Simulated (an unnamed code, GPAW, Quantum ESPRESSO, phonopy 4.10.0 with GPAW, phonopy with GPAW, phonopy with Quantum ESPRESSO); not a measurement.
# NaSrH3 (Pm-3m): converging finite-displacement phonons, part 2 of 3

Aim: how the phonons of NaSrH3 (Pm-3m) from displaced cells move with one setting, and at what cost.

Quantum ESPRESSO 7.5; DFT LDA, plane waves, GBRV ultrasoft pseudopotentials (first level; the others are named where they enter).

So far, highest optical zone-centre mode (no LO-TO term) (cm⁻¹): step 5 (from forces to phonons, Quantum ESPRESSO LDA (own cell)) 1290.

The structure was built from a prototype and need not be the compound's stable phase.

## 7. From forces to phonons, smearing 0.1 eV

Level of this step: DFT LDA, scalar-relativistic, plane waves, GPAW PAW setups (phonopy 4.10.0 with GPAW).

The input, phonons.py:

```python
import numpy as np
import phonopy

ph = phonopy.load('phonopy_disp.yaml', produce_fc=False, is_nac=False)
f = np.load('forces.npy')
ph.forces = f - f.mean(axis=1, keepdims=True)
ph.produce_force_constants()
ph.symmetrize_force_constants()
ph.run_qpoints([[0, 0, 0]])
print('THz', np.round(ph.qpoints.frequencies[0], 3))
ph.set_irreps([0, 0, 0], degeneracy_tolerance=0.05)
ph.show_irreps()
```

Run with:

```sh
$ python phonons.py
```

What it wrote:

```text
THz [-11.632 -11.632 -11.632  -9.571  -9.571  -9.571  -0.      0.      0.
   5.068   5.068   5.068  38.926  38.926  38.926]

-------------------------------
  Irreducible representations
-------------------------------
q-point: [0. 0. 0.]
Point group: m-3m
Point group at q-point: m-3m

Original rotation matrices:

     1         2         3         4         5         6
 --------  --------  --------  --------  --------  --------
  1  0  0  -1  0  0   0 -1  0   0  1  0  -1  0  0   1  0  0
  0  1  0   0 -1  0   1  0  0  -1  0  0   0 -1  0   0  1  0
  0  0  1   0  0 -1   0  0  1   0  0 -1   0  0  1   0  0 -1

     7         8         9        10        11        12
 --------  --------  --------  --------  --------  --------
[...]
13        14        15        16        17        18
 --------  --------  --------  --------  --------  --------
[...]
37        38        39        40        41        42
[...]
43        44        45        46        47        48
[...]
Transformation matrix:

 1.000  0.000  0.000
[...]
C2        sgd       C3        S6        C4        S4
[...]
C3        S6        C2        sgd       C3        S6
[...]
C4        S4        C3        S6        C4        S4
[...]
C3        S6        C2        sgd       C3        S6
 --------  --------  --------  --------  --------  --------
[...]
C2        sgd       C3        S6        C4        S4
 --------  --------  --------  --------  --------  --------
[...]
0  0 -1   0  0  1   0  0 -1   0  0  1   0  0 -1   0  0  1
  0 -1  0   0  1  0  -1  0  0   1  0  0   0  1  0   0 -1  0

Character table:

  1 ( -11.632): T2u
    ( 3,   0.0) ( 3, 180.0) ( 1, 180.0) ( 1,   0.0) ( 1, 180.0) ( 1,   0.0)
    ( 1, 180.0) ( 1,   0.0) ( 1, 180.0) ( 1,   0.0) ( 1,   0.0) ( 1, 180.0)
    ( 1, 180.0) ( 1,   0.0) ( 1,   0.0) ( 1, 180.0) ( 0,   0.0) ( 0,   0.0)
[...]
4 (  -9.571): T1u
[...]
7 (   0.000): T1u
[...]
10 (   5.068): T1u
[...]
13 (  38.926): T1u
[...]
( 0,   0.0) ( 0,   0.0) ( 1, 180.0) ( 1,   0.0) ( 0,   0.0) ( 0,   0.0)
    ( 1, 180.0) ( 1,   0.0) ( 0,   0.0) ( 0,   0.0) ( 1,   0.0) ( 1, 180.0)
```

The highest optical mode goes from 1290 cm⁻¹ in the first run to 1298 cm⁻¹ in the same cell.

## 8. Side by side: Quantum ESPRESSO LDA GBRV ultrasoft 45 (own cell) and GPAW LDA 650, width 0.1 eV

Both runs label their modes, so like is set beside like.

Numbers from this step:

| Item | Value |
| --- | --- |
| root-mean-square difference | 3.99 cm⁻¹ |
| largest difference | 7.94 cm⁻¹ |

Optical modes, paired by symmetry label. Frequencies side by side, by row:

```
q (reciprocal lattice)  mode  Quantum ESPRESSO LDA GBRV ultrasoft 45 (own cell) (cm⁻¹)  GPAW LDA 650, width 0.1 eV (cm⁻¹)
                 0 0 0     1                                                    -387.3                               -388
                 0 0 0     2                                                    -387.3                               -388
                 0 0 0     3                                                    -387.3                               -388
                 0 0 0     4                                                    -318.9                             -319.2
                 0 0 0     5                                                    -318.9                             -319.2
                 0 0 0     6                                                    -318.9                             -319.2
                 0 0 0    10                                                     169.4                                169
                 0 0 0    11                                                     169.4                                169
                 0 0 0    12                                                     169.4                                169
                 0 0 0    13                                                      1290                               1298
                 0 0 0    14                                                      1290                               1298
                 0 0 0    15                                                      1290                               1298
```

The largest difference on the solved modes is 7.9 cm⁻¹, 0.62 % of the first level's highest frequency, on a mode that goes from 1290 to 1298 cm⁻¹.

## 9. Forces on displaced atoms, smearing 0.02 eV

The input, forces.py:

```python
import os
import numpy as np
from ase.io import read, write
from gpaw import GPAW, PW, FermiDirac
from glob import glob
from ase.parallel import parprint, world

def calculator(label):
    return GPAW(mode=PW(650), xc='LDA', kpts={'size': (6, 6, 6), 'gamma': True}, occupations=FermiDirac(0.02),
                convergence={'forces': 1e-4, 'density': 1e-7}, maxiter=200, txt=label + '.txt')

forces = []
for name in sorted(glob('POSCAR-*')):
    atoms = read(name, format='vasp')
    atoms.calc = calculator(name.replace('POSCAR', 'disp'))
    forces.append(atoms.get_forces())
    parprint(name, 'energy', round(atoms.get_potential_energy(), 6), 'eV  largest force', round(float(abs(forces[-1]).max()), 5), 'eV/A', flush=True)
if world.rank == 0:
    np.save('forces.npy', np.array(forces))
```

The input, POSCAR:

```
Na Sr H 
 1.0000000000000000
     4.5828917999999979    0.0000000000000000    0.0000000000000000
     0.0000000000000000    4.5828917999999979    0.0000000000000000
     0.0000000000000000    0.0000000000000000    4.5828917999999979
 Na  Sr  H  
   1   1   3
Direct
  0.0000000000000000  0.0000000000000000  0.0000000000000000
  0.4999999999999999  0.4999999999999999  0.4999999999999999
  0.4999999999999999  0.4999999999999999  0.0000000000000000
  0.4999999999999999  0.0000000000000000  0.4999999999999999
  0.0000000000000000  0.4999999999999999  0.4999999999999999
```

The input, displace.py:

```python
import phonopy
from phonopy.interface.calculator import read_crystal_structure, write_supercells_with_displacements

cell, info = read_crystal_structure('POSCAR', interface_mode='vasp')
ph = phonopy.Phonopy(cell, supercell_matrix=[1, 1, 1], primitive_matrix='P')
ph.generate_displacements(distance=0.02)
write_supercells_with_displacements('vasp', ph.supercell, ph.supercells_with_displacements)
ph.save('phonopy_disp.yaml')
print(len(ph.supercells_with_displacements), 'displaced supercells of', len(ph.supercell), 'atoms')
```

Run with:

```sh
$ python displace.py
$ mpirun -n 4 gpaw python forces.py
```

What it wrote:

```text
POSCAR-001 energy -14.612095 eV  largest force 0.01681 eV/A
POSCAR-002 energy -14.610645 eV  largest force 0.13943 eV/A
POSCAR-003 energy -14.611463 eV  largest force 0.08739 eV/A
```

The largest force components lie between 0.017 and 0.14 eV/Å.

## 10. From forces to phonons, smearing 0.02 eV

phonons.py is that of step 7.

Run with:

```sh
$ python phonons.py
```

What it wrote:

```text
THz [-11.632 -11.632 -11.632  -9.571  -9.571  -9.571  -0.      0.      0.
   5.068   5.068   5.068  38.926  38.926  38.926]

-------------------------------
  Irreducible representations
-------------------------------
q-point: [0. 0. 0.]
Point group: m-3m
Point group at q-point: m-3m

Original rotation matrices:

     1         2         3         4         5         6
 --------  --------  --------  --------  --------  --------
  1  0  0  -1  0  0   0 -1  0   0  1  0  -1  0  0   1  0  0
  0  1  0   0 -1  0   1  0  0  -1  0  0   0 -1  0   0  1  0
  0  0  1   0  0 -1   0  0  1   0  0 -1   0  0  1   0  0 -1

     7         8         9        10        11        12
 --------  --------  --------  --------  --------  --------
[...]
13        14        15        16        17        18
 --------  --------  --------  --------  --------  --------
[...]
37        38        39        40        41        42
[...]
43        44        45        46        47        48
[...]
Transformation matrix:

 1.000  0.000  0.000
[...]
C2        sgd       C3        S6        C4        S4
[...]
C3        S6        C2        sgd       C3        S6
[...]
C4        S4        C3        S6        C4        S4
[...]
C3        S6        C2        sgd       C3        S6
 --------  --------  --------  --------  --------  --------
[...]
C2        sgd       C3        S6        C4        S4
 --------  --------  --------  --------  --------  --------
[...]
0  0 -1   0  0  1   0  0 -1   0  0  1   0  0 -1   0  0  1
  0 -1  0   0  1  0  -1  0  0   1  0  0   0  1  0   0 -1  0

Character table:

  1 ( -11.632): T2u
    ( 3,   0.0) ( 3, 180.0) ( 1, 180.0) ( 1,   0.0) ( 1, 180.0) ( 1,   0.0)
    ( 1, 180.0) ( 1,   0.0) ( 1, 180.0) ( 1,   0.0) ( 1,   0.0) ( 1, 180.0)
    ( 1, 180.0) ( 1,   0.0) ( 1,   0.0) ( 1, 180.0) ( 0,   0.0) ( 0,   0.0)
[...]
4 (  -9.571): T1u
[...]
7 (  -0.000): T1u
[...]
10 (   5.068): T1u
[...]
13 (  38.926): T1u
[...]
( 0,   0.0) ( 0,   0.0) ( 1, 180.0) ( 1,   0.0) ( 0,   0.0) ( 0,   0.0)
    ( 1, 180.0) ( 1,   0.0) ( 0,   0.0) ( 0,   0.0) ( 1,   0.0) ( 1, 180.0)
```

The highest optical mode goes from 1290 cm⁻¹ in the first run to 1298 cm⁻¹ in the same cell.

## 11. Side by side: Quantum ESPRESSO LDA GBRV ultrasoft 45 (own cell) and GPAW LDA 650, width 0.02 eV

Optical modes, paired by symmetry label. Frequencies side by side, by row:

```
q (reciprocal lattice)  mode  Quantum ESPRESSO LDA GBRV ultrasoft 45 (own cell) (cm⁻¹)  GPAW LDA 650, width 0.02 eV (cm⁻¹)
                 0 0 0     1                                                    -387.3                                -388
                 0 0 0     2                                                    -387.3                                -388
                 0 0 0     3                                                    -387.3                                -388
                 0 0 0     4                                                    -318.9                              -319.2
                 0 0 0     5                                                    -318.9                              -319.2
                 0 0 0     6                                                    -318.9                              -319.2
                 0 0 0    10                                                     169.4                                 169
                 0 0 0    11                                                     169.4                                 169
                 0 0 0    12                                                     169.4                                 169
                 0 0 0    13                                                      1290                                1298
                 0 0 0    14                                                      1290                                1298
                 0 0 0    15                                                      1290                                1298
```

The largest difference on the solved modes is 7.9 cm⁻¹, 0.62 % of the first level's highest frequency, on a mode that goes from 1290 to 1298 cm⁻¹.

## 12. Displaced cells, smearing 0.05 eV

Changes to forces.py since step 9:

```diff
@@ -8,3 +8,3 @@
 def calculator(label):
-    return GPAW(mode=PW(650), xc='LDA', kpts={'size': (6, 6, 6), 'gamma': True}, occupations=FermiDirac(0.02),
+    return GPAW(mode=PW(650), xc='LDA', kpts={'size': (6, 6, 6), 'gamma': True}, occupations=FermiDirac(0.05),
                 convergence={'forces': 1e-4, 'density': 1e-7}, maxiter=200, txt=label + '.txt')
```

POSCAR is that of step 9.

displace.py is that of step 9.

Run with:

```sh
$ python displace.py
$ mpirun -n 4 gpaw python forces.py
```

What it wrote:

```text
POSCAR-001 energy -14.612095 eV  largest force 0.01681 eV/A
POSCAR-002 energy -14.610645 eV  largest force 0.13943 eV/A
POSCAR-003 energy -14.611463 eV  largest force 0.08739 eV/A
```

The largest force components lie between 0.017 and 0.14 eV/Å.

## 13. Force constants by phonopy, smearing 0.05 eV

phonons.py is that of step 10.

Run with:

```sh
$ python phonons.py
```

What it wrote:

```text
THz [-11.632 -11.632 -11.632  -9.571  -9.571  -9.571  -0.     -0.      0.
   5.068   5.068   5.068  38.926  38.926  38.926]

-------------------------------
  Irreducible representations
-------------------------------
q-point: [0. 0. 0.]
Point group: m-3m
Point group at q-point: m-3m

Original rotation matrices:

     1         2         3         4         5         6
 --------  --------  --------  --------  --------  --------
  1  0  0  -1  0  0   0 -1  0   0  1  0  -1  0  0   1  0  0
  0  1  0   0 -1  0   1  0  0  -1  0  0   0 -1  0   0  1  0
  0  0  1   0  0 -1   0  0  1   0  0 -1   0  0  1   0  0 -1

     7         8         9        10        11        12
 --------  --------  --------  --------  --------  --------
[...]
13        14        15        16        17        18
 --------  --------  --------  --------  --------  --------
[...]
37        38        39        40        41        42
[...]
43        44        45        46        47        48
[...]
Transformation matrix:

 1.000  0.000  0.000
[...]
C2        sgd       C3        S6        C4        S4
[...]
C3        S6        C2        sgd       C3        S6
[...]
C4        S4        C3        S6        C4        S4
[...]
C3        S6        C2        sgd       C3        S6
 --------  --------  --------  --------  --------  --------
[...]
C2        sgd       C3        S6        C4        S4
 --------  --------  --------  --------  --------  --------
[...]
0  0 -1   0  0  1   0  0 -1   0  0  1   0  0 -1   0  0  1
  0 -1  0   0  1  0  -1  0  0   1  0  0   0  1  0   0 -1  0

Character table:

  1 ( -11.632): T2u
    ( 3,   0.0) ( 3, 180.0) ( 1, 180.0) ( 1,   0.0) ( 1, 180.0) ( 1,   0.0)
    ( 1, 180.0) ( 1,   0.0) ( 1, 180.0) ( 1,   0.0) ( 1,   0.0) ( 1, 180.0)
    ( 1, 180.0) ( 1,   0.0) ( 1,   0.0) ( 1, 180.0) ( 0,   0.0) ( 0,   0.0)
[...]
4 (  -9.571): T1u
[...]
7 (  -0.000): T1u
[...]
10 (   5.068): T1u
[...]
13 (  38.926): T1u
[...]
( 0,   0.0) ( 0,   0.0) ( 1, 180.0) ( 1,   0.0) ( 0,   0.0) ( 0,   0.0)
    ( 1, 180.0) ( 1,   0.0) ( 0,   0.0) ( 0,   0.0) ( 1,   0.0) ( 1, 180.0)
```

The highest optical mode goes from 1290 cm⁻¹ in the first run to 1298 cm⁻¹ in the same cell.

## 14. Side by side: Quantum ESPRESSO LDA GBRV ultrasoft 45 (own cell) and GPAW LDA 650, width 0.05 eV

Optical modes, paired by symmetry label. Frequencies side by side, by row:

```
q (reciprocal lattice)  mode  Quantum ESPRESSO LDA GBRV ultrasoft 45 (own cell) (cm⁻¹)  GPAW LDA 650, width 0.05 eV (cm⁻¹)
                 0 0 0     1                                                    -387.3                                -388
                 0 0 0     2                                                    -387.3                                -388
                 0 0 0     3                                                    -387.3                                -388
                 0 0 0     4                                                    -318.9                              -319.2
                 0 0 0     5                                                    -318.9                              -319.2
                 0 0 0     6                                                    -318.9                              -319.2
                 0 0 0    10                                                     169.4                                 169
                 0 0 0    11                                                     169.4                                 169
                 0 0 0    12                                                     169.4                                 169
                 0 0 0    13                                                      1290                                1298
                 0 0 0    14                                                      1290                                1298
                 0 0 0    15                                                      1290                                1298
```

The largest difference on the solved modes is 7.9 cm⁻¹, 0.62 % of the first level's highest frequency, on a mode that goes from 1290 to 1298 cm⁻¹.

## 15. Forces on displaced atoms, smearing 0.2 eV

Changes to forces.py since step 12:

```diff
@@ -8,3 +8,3 @@
 def calculator(label):
-    return GPAW(mode=PW(650), xc='LDA', kpts={'size': (6, 6, 6), 'gamma': True}, occupations=FermiDirac(0.05),
+    return GPAW(mode=PW(650), xc='LDA', kpts={'size': (6, 6, 6), 'gamma': True}, occupations=FermiDirac(0.2),
                 convergence={'forces': 1e-4, 'density': 1e-7}, maxiter=200, txt=label + '.txt')
```

POSCAR is that of step 12.

displace.py is that of step 12.

Run with:

```sh
$ python displace.py
$ mpirun -n 4 gpaw python forces.py
```

What it wrote:

```text
POSCAR-001 energy -14.609264 eV  largest force 0.0168 eV/A
POSCAR-002 energy -14.607813 eV  largest force 0.13942 eV/A
POSCAR-003 energy -14.60863 eV  largest force 0.08737 eV/A
```

The largest force components lie between 0.017 and 0.14 eV/Å.

## 16. Force constants by phonopy, smearing 0.2 eV

phonons.py is that of step 13.

Run with:

```sh
$ python phonons.py
```

What it wrote:

```text
THz [-11.617 -11.617 -11.617  -9.552  -9.552  -9.552  -0.      0.      0.
   5.069   5.069   5.069  38.92   38.92   38.92 ]

-------------------------------
  Irreducible representations
-------------------------------
q-point: [0. 0. 0.]
Point group: m-3m
Point group at q-point: m-3m

Original rotation matrices:

     1         2         3         4         5         6
 --------  --------  --------  --------  --------  --------
  1  0  0  -1  0  0   0 -1  0   0  1  0  -1  0  0   1  0  0
  0  1  0   0 -1  0   1  0  0  -1  0  0   0 -1  0   0  1  0
  0  0  1   0  0 -1   0  0  1   0  0 -1   0  0  1   0  0 -1

     7         8         9        10        11        12
 --------  --------  --------  --------  --------  --------
[...]
13        14        15        16        17        18
 --------  --------  --------  --------  --------  --------
[...]
37        38        39        40        41        42
[...]
43        44        45        46        47        48
[...]
Transformation matrix:

 1.000  0.000  0.000
[...]
C2        sgd       C3        S6        C4        S4
[...]
C3        S6        C2        sgd       C3        S6
[...]
C4        S4        C3        S6        C4        S4
[...]
C3        S6        C2        sgd       C3        S6
 --------  --------  --------  --------  --------  --------
[...]
C2        sgd       C3        S6        C4        S4
 --------  --------  --------  --------  --------  --------
[...]
0  0 -1   0  0  1   0  0 -1   0  0  1   0  0 -1   0  0  1
  0 -1  0   0  1  0  -1  0  0   1  0  0   0  1  0   0 -1  0

Character table:

  1 ( -11.617): T2u
    ( 3,   0.0) ( 3, 180.0) ( 1, 180.0) ( 1,   0.0) ( 1, 180.0) ( 1,   0.0)
    ( 1, 180.0) ( 1,   0.0) ( 1, 180.0) ( 1,   0.0) ( 1,   0.0) ( 1, 180.0)
    ( 1, 180.0) ( 1,   0.0) ( 1,   0.0) ( 1, 180.0) ( 0,   0.0) ( 0,   0.0)
[...]
4 (  -9.552): T1u
[...]
7 (  -0.000): T1u
[...]
10 (   5.069): T1u
[...]
13 (  38.920): T1u
[...]
( 0,   0.0) ( 0,   0.0) ( 1, 180.0) ( 1,   0.0) ( 0,   0.0) ( 0,   0.0)
    ( 1, 180.0) ( 1,   0.0) ( 0,   0.0) ( 0,   0.0) ( 1,   0.0) ( 1, 180.0)
```

The highest optical mode goes from 1290 cm⁻¹ in the first run to 1298 cm⁻¹ in the same cell.

## 17. Side by side: Quantum ESPRESSO LDA GBRV ultrasoft 45 (own cell) and GPAW LDA 650, width 0.2 eV

Numbers from this step:

- root-mean-square difference: 3.88 cm⁻¹
- largest difference: 7.74 cm⁻¹

Optical modes, paired by symmetry label. Frequencies side by side, by row:

```
q (reciprocal lattice)  mode  Quantum ESPRESSO LDA GBRV ultrasoft 45 (own cell) (cm⁻¹)  GPAW LDA 650, width 0.2 eV (cm⁻¹)
                 0 0 0     1                                                    -387.3                             -387.5
                 0 0 0     2                                                    -387.3                             -387.5
                 0 0 0     3                                                    -387.3                             -387.5
                 0 0 0     4                                                    -318.9                             -318.6
                 0 0 0     5                                                    -318.9                             -318.6
                 0 0 0     6                                                    -318.9                             -318.6
                 0 0 0    10                                                     169.4                              169.1
                 0 0 0    11                                                     169.4                              169.1
                 0 0 0    12                                                     169.4                              169.1
                 0 0 0    13                                                      1290                               1298
                 0 0 0    14                                                      1290                               1298
                 0 0 0    15                                                      1290                               1298
```

The largest difference on the solved modes is 7.7 cm⁻¹, 0.60 % of the first level's highest frequency, on a mode that goes from 1290 to 1298 cm⁻¹.

(Continued in part 3 of 3.)

[Host names and launcher messages were left out of these logs when they were recorded.]

[Logs are printed without paths, hosts, clocks, repeated set-up lines and the standing remarks that a program may print on its own settings, such as how far it seeks lower states.]

[Hosts, paths, dates, database ids (printed as entryN), source tags and the programs' standing remarks are cut or masked in the printed files.]
